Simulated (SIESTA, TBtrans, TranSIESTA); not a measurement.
# 4 layers of MgO(001) between Pt(100) leads (relaxed at zero bias, lead layers held): electron transport, part 3 of 4

Aim: how much does the transmission of 4 layers of MgO(001) between Pt(100) leads (relaxed at zero bias, lead layers held) hang on the level of theory, and what does each level cost? The current runs along the third cell vector; the first and last atoms are layers of the leads.

SIESTA 5.4.2, TranSIESTA 5.4.2 and TBtrans 5.4.2; PBE, numerical atomic orbitals (DZP), PseudoDojo norm-conserving files converted to PSML; other levels are named step by step (the session's first sound run).

So far, transmission at the Fermi level: step 5 (T(E) at 0 V) 9.9e-4. Also open channels of the lead: step 5 2.13.

## (6) The junction at zero bias, case periodic cell

This step: PBE, numerical atomic orbitals (DZP), PseudoDojo norm-conserving files converted to PSML; periodic run of the junction (SIESTA 5.4.2).

Changed here: periodic cell. A periodic run needs no contour and no self-energies in its cycle; at zero bias it agrees with the open one where the leads screen well.

DEV.fdf reads:

```
SystemLabel DEV
NumberOfAtoms 20
NumberOfSpecies 3
%block ChemicalSpeciesLabel
  1 78 Pt
  2 8 O
  3 12 Mg
%endblock ChemicalSpeciesLabel
LatticeConstant 1.0 Ang
%block LatticeVectors
  2.807214 0.000000 0.000000
  0.000000 2.807214 0.000000
  0.000000 0.000000 32.475000
%endblock LatticeVectors
AtomicCoordinatesFormat Ang
%block AtomicCoordinatesAndAtomicSpecies
  0.000000 0.000000 0.992500 1
  1.403607 1.403607 2.977500 1
  0.000000 0.000000 4.962500 1
  1.403607 1.403607 6.947500 1
  0.000000 0.000000 8.848037 1
  1.403607 1.403607 10.795315 1
  1.403607 1.403607 13.103083 2
  -0.000000 -0.000000 12.983012 3
  0.000000 0.000000 15.168638 2
  1.403607 1.403607 15.189883 3
  1.403607 1.403607 17.306341 2
  -0.000000 0.000000 17.285032 3
  0.000000 -0.000000 19.371958 2
  1.403607 1.403607 19.491889 3
  0.000000 -0.000000 21.679648 1
  1.403607 1.403607 23.626931 1
  0.000000 0.000000 25.527500 1
  1.403607 1.403607 27.512500 1
  0.000000 0.000000 29.497500 1
  1.403607 1.403607 31.482500 1
%endblock AtomicCoordinatesAndAtomicSpecies
XC.Functional GGA
XC.Authors PBE
PAO.BasisSize DZP
PAO.EnergyShift 0.01 Ry
PAO.SplitNorm 0.15
Mesh.Cutoff 300 Ry
ElectronicTemperature 300 K
Spin non-polarized
MaxSCFIterations 200
SCF.MustConverge true
SCF.DM.Tolerance 0.0001
SCF.H.Tolerance 0.001 eV
SCF.Mixer.Method Pulay
SCF.Mixer.Weight 0.05
SCF.Mixer.History 10
WriteMullikenPop 1
%block kgrid.MonkhorstPack
  10 0 0 0.0
  0 10 0 0.0
  0 0 2 0.0
%endblock kgrid.MonkhorstPack
%block TS.Elecs
  Left
  Right
%endblock TS.Elecs
%block TS.Elec.Left
  HS ELEC.TSHS
  DM-init bulk
  chemical-potential Left
  semi-inf-direction -A3
  electrode-position 1
  bulk true
  Eta 0.0001 eV
  Out-of-core true
  tbt.Out-of-core false
%endblock TS.Elec.Left
%block TS.Elec.Right
  HS ELEC.TSHS
  DM-init bulk
  chemical-potential Right
  semi-inf-direction +A3
  electrode-position end -1
  bulk true
  Eta 0.0001 eV
  Out-of-core true
  tbt.Out-of-core false
%endblock TS.Elec.Right
%block TS.ChemPots
  Left
  Right
%endblock TS.ChemPots
%block TS.ChemPot.Left
  mu V/2
  contour.eq
    begin
      C-Left
      T-Left
    end
%endblock TS.ChemPot.Left
%block TS.Contour.C-Left
  part circle
  from -120.0 eV + V/2 to -10 kT + V/2
  points 40
  method g-legendre
%endblock TS.Contour.C-Left
%block TS.Contour.T-Left
  part tail
  from prev to inf
  points 10
  method g-fermi
%endblock TS.Contour.T-Left
%block TS.ChemPot.Right
  mu -V/2
  contour.eq
    begin
      C-Right
      T-Right
    end
%endblock TS.ChemPot.Right
%block TS.Contour.C-Right
  part circle
  from -120.0 eV - V/2 to -10 kT - V/2
  points 40
  method g-legendre
%endblock TS.Contour.C-Right
%block TS.Contour.T-Right
  part tail
  from prev to inf
  points 10
  method g-fermi
%endblock TS.Contour.T-Right
TS.Elecs.Neglect.Principal true
TS.Contours.Eq.Pole 2.5 eV
%block TS.Contours.nEq
  neq
%endblock TS.Contours.nEq
%block TS.Contour.nEq.neq
  part line
  from -|V|/2 - 5 kT to |V|/2 + 5 kT
  delta 0.02 eV
  method mid-rule
%endblock TS.Contour.nEq.neq
Diag.ParallelOverK true
SaveElectrostaticPotential true
DM.UseSaveDM true
SolutionMethod diagon
TS.HS.Save true
```

Command:

```
$ OMP_NUM_THREADS=1 mpirun -n 4 siesta DEV.fdf > periodic.scf0.out
```

The program printed:

```text
[...]
initatomlists: Number of atoms, orbitals, and projectors:     20   316   468
siesta: k-grid: Number of k-points = 116
Attempting to read DM from file... Failed...
InitMesh: MESH = 30 x 30 x 360 = 324000
[...]
iscf     Eharris(eV)        E_KS(eV)     FreeEng(eV)     dDmax    Ef(eV) dHmax(eV)
[...]
scf:   44   -50899.672735   -50899.672736   -50899.720641  0.000033 -2.822021  0.001069
   scf:   45   -50899.672735   -50899.672735   -50899.720641  0.000013 -2.822063  0.001364
   scf:   46   -50899.672735   -50899.672735   -50899.720641  0.000010 -2.822077  0.001196
   scf:   47   -50899.672735   -50899.672735   -50899.720641  0.000017 -2.822147  0.000459
[...]
SCF Convergence by DM+H criterion
max |DM_out - DM_in|         :     0.0000166966
max |H_out - H_in|      (eV) :     0.0004590627
SCF cycle converged after 47 iterations
siesta:         Total =  -50899.672735
siesta:         Fermi =      -2.822147
Job completed
```

Elapsed: 3.6 min, on 4 MPI ranks of Arm Neoverse V1, shared host; peak memory 0.98 GiB.

Counted from each run's Fermi level, the end layer's on-site energies lie 0.069 eV from those of the bulk electrode, a step that scatters a little.

## (7) Transmission at zero bias, case periodic cell

This step: PBE, numerical atomic orbitals (DZP), PseudoDojo norm-conserving files converted to PSML; Hamiltonian of the periodic cell between leads' self-energies (TBtrans 5.4.2).

TBT.fdf reads:

```
TS.Voltage 0 eV
TBT.HS DEV.TSHS
%block TBT.k
  18 0 0 0.0
  0 18 0 0.0
  0 0 1 0.0
%endblock TBT.k
%block TBT.Contour.line
  from -0.62 eV to 0.62 eV
  delta 0.04 eV
  method mid-rule
%endblock TBT.Contour.line
TBT.T.Bulk true
TBT.DOS.Gf true
TBT.T.Eig 0
TBT.Elecs.Eta 0.0001 eV
%include DEV.fdf
```

Command:

```
$ OMP_NUM_THREADS=1 mpirun -n 4 tbtrans TBT.fdf > periodic.tbt0.out
```

The program printed:

```text
[set-up: chosen lines alone; mixer, timer, moment and ruler lines and repeats of a warning are left out throughout]
                           *  WELCOME TO TBtrans  *
reinit: Reading from file TBT.fdf
reinit: System Label: DEV
tbt: Number of transport k-points = 164
tbt: Electronic temperature (reference)             =  300.0000 K
tbt: No applied bias
tbt:           >> Electrodes <<
tbt: >> Left
tbt:   Chemical shift                               =    0.000000 eV
tbt:   Electronic temperature                       =  300.000000 K
[...]
tbt:   Chemical shift                               =    0.000000 eV
tbt:   Electronic temperature                       =  300.000000 K
tbt:   Electrode self-energy imaginary Eta          =  0.1000E-03 eV
ts:              >> TBtrans contour <<
 Left principal cell is perfect!
 Right principal cell is perfect!
Region (12): [A]-device
  [ 5 -- 16 ]
  [ 1 -- 4 ]
  [ 17 -- 20 ]
  [ 12 -- 16 ]
Region (3): [TRI] device region
tbt: [memory] sum of electrode and sparse: 6.806 MB
tbt: Estimated file size of DEV.TBT.nc: 6.197 MB
[...]
Currents (ensure entire Fermi function window):
Left -> Right, V [V] / I [A]:  0.00000     V /  0.00000     A
Left -> Right, V [V] / P [W]:  0.00000     V /  0.00000     W
```

The job ended after 70 s (4 MPI ranks; peak memory 0.19 GiB).

One spin. The transmission by energy, zero at the Fermi level:

```csv
energy (eV),transmission
-0.600,5.9e-4
-0.560,5.7e-4
-0.520,5.9e-4
-0.480,8.4e-4
-0.440,6.4e-4
-0.400,7.0e-4
-0.360,6.9e-4
-0.320,6.1e-4
-0.280,7.7e-4
-0.240,9.1e-4
-0.200,6.9e-4
-0.160,7.1e-4
-0.120,6.2e-4
-0.080,7.3e-4
-0.040,7.0e-4
0.000,8.4e-4
0.040,8.9e-4
0.080,9.2e-4
0.120,9.7e-4
0.160,0.00109
0.200,0.00113
0.240,0.00123
0.280,0.00130
0.320,0.00140
0.360,0.00150
0.400,0.00159
0.440,0.00169
0.480,0.00179
0.520,0.00188
0.560,0.00197
0.600,0.00207
```

The conductance is 8.2e-4 G0, 28 % under that of the case PBE, DZP. Per area that is a resistance of 1.24 Ω µm².

## (8) Self-consistent junction, 0 V, case basis SZP, periodic cell

This step: PBE, numerical atomic orbitals (SZP), PseudoDojo norm-conserving files converted to PSML; periodic run of the junction (SIESTA 5.4.2).

Changed here: basis SZP, periodic cell. A smaller basis is cheaper as a rule and a larger one more complete; the conductance shows what that is worth. The electrode was run again at this level first.

Edit DEV.fdf of step 6 so:

```diff
@@ -39,3 +39,3 @@
 XC.Authors PBE
-PAO.BasisSize DZP
+PAO.BasisSize SZP
 PAO.EnergyShift 0.01 Ry
```

Command:

```
$ OMP_NUM_THREADS=1 mpirun -n 4 siesta DEV.fdf > szp.scf0.out
```

The program printed:

```text
[...]
initatomlists: Number of atoms, orbitals, and projectors:     20   224   468
siesta: k-grid: Number of k-points = 116
Attempting to read DM from file... Failed...
InitMesh: MESH = 30 x 30 x 360 = 324000
[...]
iscf     Eharris(eV)        E_KS(eV)     FreeEng(eV)     dDmax    Ef(eV) dHmax(eV)
[...]
scf:   49   -50894.735507   -50894.735506   -50894.784342  0.000020 -2.687897  0.002727
   scf:   50   -50894.735506   -50894.735506   -50894.784342  0.000017 -2.687897  0.001685
   scf:   51   -50894.735504   -50894.735505   -50894.784342  0.000046 -2.688076  0.002409
   scf:   52   -50894.735505   -50894.735505   -50894.784342  0.000054 -2.688128  0.000762
[...]
SCF Convergence by DM+H criterion
max |DM_out - DM_in|         :     0.0000535586
max |H_out - H_in|      (eV) :     0.0007620981
SCF cycle converged after 52 iterations
siesta:         Total =  -50894.735505
siesta:         Fermi =      -2.688128
Job completed
```

Elapsed: 1.9 min, on 4 MPI ranks; peak memory 0.87 GiB.

Counted from each run's Fermi level, the end layer's on-site energies lie 0.080 eV from those of the bulk electrode, a step that scatters a little. The largest force on an atom between the electrode layers is 0.57 eV/Å.

## (9) Transmission at zero bias, case basis SZP, periodic cell

This step: PBE, numerical atomic orbitals (SZP), PseudoDojo norm-conserving files converted to PSML; Hamiltonian of the periodic cell between leads' self-energies (TBtrans 5.4.2).

TBT.fdf is that of step 7.

Command:

```
$ OMP_NUM_THREADS=1 mpirun -n 4 tbtrans TBT.fdf > szp.tbt0.out
```

The program printed:

```text
[set-up: chosen lines alone; mixer, timer, moment and ruler lines and repeats of a warning are left out throughout]
                           *  WELCOME TO TBtrans  *
reinit: Reading from file TBT.fdf
reinit: System Label: DEV
tbt: Number of transport k-points = 164
tbt: Electronic temperature (reference)             =  300.0000 K
tbt: No applied bias
tbt:           >> Electrodes <<
tbt: >> Left
tbt:   Chemical shift                               =    0.000000 eV
tbt:   Electronic temperature                       =  300.000000 K
[...]
tbt:   Chemical shift                               =    0.000000 eV
tbt:   Electronic temperature                       =  300.000000 K
tbt:   Electrode self-energy imaginary Eta          =  0.1000E-03 eV
ts:              >> TBtrans contour <<
 Left principal cell is perfect!
 Right principal cell is perfect!
Region (12): [A]-device
  [ 5 -- 16 ]
  [ 1 -- 4 ]
  [ 17 -- 20 ]
  [ 12 -- 16 ]
Region (3): [TRI] device region
tbt: [memory] sum of electrode and sparse: 4.228 MB
tbt: Estimated file size of DEV.TBT.nc: 4.412 MB
[...]
Currents (ensure entire Fermi function window):
Left -> Right, V [V] / I [A]:  0.00000     V /  0.00000     A
Left -> Right, V [V] / P [W]:  0.00000     V /  0.00000     W
```

It took 26 s on 4 MPI ranks; peak memory 0.2 GiB.

One spin. Table of transmission by energy, zero at the Fermi level:

energy (eV), transmission and a bar from the least value:
```
   -0.600    0.00086 
   -0.560    0.00085 
   -0.480    0.00146 #########
   -0.440    0.00104 ###
   -0.360    0.00116 ####
   -0.320    0.00099 ##
   -0.240    0.00156 ##########
   -0.200    0.00100 ##
   -0.160    0.00102 ##
   -0.080    0.00104 ###
   -0.040    0.00096 ##
    0.000    0.00107 ###
    0.040    0.00142 ########
    0.080    0.00122 #####
    0.160    0.00177 #############
    0.200    0.00146 #########
    0.240    0.00158 ###########
    0.320    0.00183 ##############
    0.360    0.00199 ################
    0.440    0.00229 #####################
    0.480    0.00244 #######################
    0.560    0.00277 ############################
    0.600    0.00293 ##############################
```

The conductance is 0.00113 G0, within 0.5 % of that of the case PBE, DZP. Per area that is a resistance of 0.898 Ω µm².

## (10) Self-consistent junction, 0 V, case functional LDA, periodic cell

This step: LDA, numerical atomic orbitals (DZP), PseudoDojo norm-conserving files converted to PSML; periodic run of the junction (SIESTA 5.4.2).

Changed here: functional LDA, periodic cell. The functional moves the levels of the channel against the Fermi level. The electrode was run again at this level first.

Edit DEV.fdf of step 8 so:

```diff
@@ -37,5 +37,5 @@
 %endblock AtomicCoordinatesAndAtomicSpecies
-XC.Functional GGA
-XC.Authors PBE
-PAO.BasisSize SZP
+XC.Functional LDA
+XC.Authors PW92
+PAO.BasisSize DZP
 PAO.EnergyShift 0.01 Ry
```

Command:

```
$ OMP_NUM_THREADS=1 mpirun -n 4 siesta DEV.fdf > lda.scf0.out
```

The program printed:

```text
[...]
initatomlists: Number of atoms, orbitals, and projectors:     20   316   468
siesta: k-grid: Number of k-points = 116
Attempting to read DM from file... Failed...
InitMesh: MESH = 30 x 30 x 360 = 324000
[...]
iscf     Eharris(eV)        E_KS(eV)     FreeEng(eV)     dDmax    Ef(eV) dHmax(eV)
[...]
scf:   54   -50916.001091   -50916.001092   -50916.048620  0.000029 -3.157247  0.001768
   scf:   55   -50916.001089   -50916.001091   -50916.048620  0.000050 -3.157233  0.001190
   scf:   56   -50916.001089   -50916.001090   -50916.048620  0.000021 -3.157260  0.001273
   scf:   57   -50916.001090   -50916.001090   -50916.048620  0.000004 -3.157262  0.000853
[...]
SCF Convergence by DM+H criterion
max |DM_out - DM_in|         :     0.0000040701
max |H_out - H_in|      (eV) :     0.0008532521
SCF cycle converged after 57 iterations
siesta:         Total =  -50916.001090
siesta:         Fermi =      -3.157262
Job completed
```

The job ended after 4.2 min (4 MPI ranks; peak memory 0.98 GiB).

Counted from each run's Fermi level, the end layer's on-site energies lie 0.069 eV from those of the bulk electrode, a step that scatters a little. The largest force on an atom between the electrode layers is 0.38 eV/Å.

## (11) T(E) at 0 V, case functional LDA, periodic cell

This step: LDA, numerical atomic orbitals (DZP), PseudoDojo norm-conserving files converted to PSML; Hamiltonian of the periodic cell between leads' self-energies (TBtrans 5.4.2).

TBT.fdf is that of step 9.

Command:

```
$ OMP_NUM_THREADS=1 mpirun -n 4 tbtrans TBT.fdf > lda.tbt0.out
```

The program printed:

```text
[set-up: chosen lines alone; mixer, timer, moment and ruler lines and repeats of a warning are left out throughout]
                           *  WELCOME TO TBtrans  *
reinit: Reading from file TBT.fdf
reinit: System Label: DEV
tbt: Number of transport k-points = 164
tbt: Electronic temperature (reference)             =  300.0000 K
tbt: No applied bias
tbt:           >> Electrodes <<
tbt: >> Left
tbt:   Chemical shift                               =    0.000000 eV
tbt:   Electronic temperature                       =  300.000000 K
[...]
tbt:   Chemical shift                               =    0.000000 eV
tbt:   Electronic temperature                       =  300.000000 K
tbt:   Electrode self-energy imaginary Eta          =  0.1000E-03 eV
ts:              >> TBtrans contour <<
 Left principal cell is perfect!
 Right principal cell is perfect!
Region (12): [A]-device
  [ 5 -- 16 ]
  [ 1 -- 4 ]
  [ 17 -- 20 ]
  [ 12 -- 16 ]
Region (3): [TRI] device region
tbt: [memory] sum of electrode and sparse: 6.802 MB
tbt: Estimated file size of DEV.TBT.nc: 6.197 MB
[...]
Currents (ensure entire Fermi function window):
Left -> Right, V [V] / I [A]:  0.00000     V /  0.00000     A
Left -> Right, V [V] / P [W]:  0.00000     V /  0.00000     W
```

Elapsed: 70 s, on 4 MPI ranks; peak memory 0.21 GiB.

One spin. Transmission against energy, zero at the Fermi level:

energy (eV), transmission and a bar from the least value:
```
   -0.600    0.00063 #
   -0.560    0.00060 
   -0.520    0.00058 
   -0.480    0.00098 ########
   -0.440    0.00069 ##
   -0.400    0.00079 ####
   -0.360    0.00068 ##
   -0.320    0.00064 #
   -0.280    0.00079 ####
   -0.240    0.00097 ########
   -0.200    0.00070 ##
   -0.160    0.00071 ##
   -0.120    0.00069 ##
   -0.080    0.00070 ##
   -0.040    0.00072 ###
    0.000    0.00089 ######
    0.040    0.00092 #######
    0.080    0.00096 #######
    0.120    0.00101 ########
    0.160    0.00113 ###########
    0.200    0.00118 ############
    0.240    0.00131 ##############
    0.280    0.00135 ###############
    0.320    0.00146 #################
    0.360    0.00156 ###################
    0.400    0.00165 #####################
    0.440    0.00175 #######################
    0.480    0.00185 #########################
    0.520    0.00195 ##########################
    0.560    0.00205 ############################
    0.600    0.00214 ##############################
```

The conductance is 8.5e-4 G0, 25 % under that of the case PBE, DZP. The thermopower is negative, since T(E) rises through the Fermi level. Per area that is a resistance of 1.20 Ω µm².

## (12) Self-consistent junction, 0 V

This step: PBE, numerical atomic orbitals (DZP), PseudoDojo norm-conserving files converted to PSML; periodic run of the junction (SIESTA 5.4.2).

 The transverse mesh named in this case acts in the transmission step alone.

Edit DEV.fdf of step 10 so:

```diff
@@ -37,4 +37,4 @@
 %endblock AtomicCoordinatesAndAtomicSpecies
-XC.Functional LDA
-XC.Authors PW92
+XC.Functional GGA
+XC.Authors PBE
 PAO.BasisSize DZP
```

Command:

```
$ OMP_NUM_THREADS=1 mpirun -n 4 siesta DEV.fdf > dense.scf0.out
```

The program printed:

```text
[...]
initatomlists: Number of atoms, orbitals, and projectors:     20   316   468
siesta: k-grid: Number of k-points = 116
Attempting to read DM from file... Failed...
InitMesh: MESH = 30 x 30 x 360 = 324000
[...]
iscf     Eharris(eV)        E_KS(eV)     FreeEng(eV)     dDmax    Ef(eV) dHmax(eV)
[...]
scf:   44   -50899.672735   -50899.672736   -50899.720641  0.000033 -2.822021  0.001069
   scf:   45   -50899.672735   -50899.672735   -50899.720641  0.000013 -2.822063  0.001364
   scf:   46   -50899.672735   -50899.672735   -50899.720641  0.000010 -2.822077  0.001196
   scf:   47   -50899.672735   -50899.672735   -50899.720641  0.000017 -2.822147  0.000459
[...]
SCF Convergence by DM+H criterion
max |DM_out - DM_in|         :     0.0000166966
max |H_out - H_in|      (eV) :     0.0004590627
SCF cycle converged after 47 iterations
siesta:         Total =  -50899.672735
siesta:         Fermi =      -2.822147
Job completed
```

It took 3.5 min on 4 MPI ranks; peak memory 0.98 GiB.

Counted from each run's Fermi level, the end layer's on-site energies lie 0.069 eV from those of the bulk electrode, a step that scatters a little.

[end of part 3 of 4]

[Logs are printed without paths, hosts, clocks, repeated set-up lines and the standing remarks that a program may print on its own settings, such as how far it seeks lower states.]

[Hosts, paths, dates, database ids (printed as entryN), source tags and the programs' standing remarks are cut or masked in the printed files.]

[The hand estimate by Mott's formula is printed only where it lies within 25 % of the full integral.]
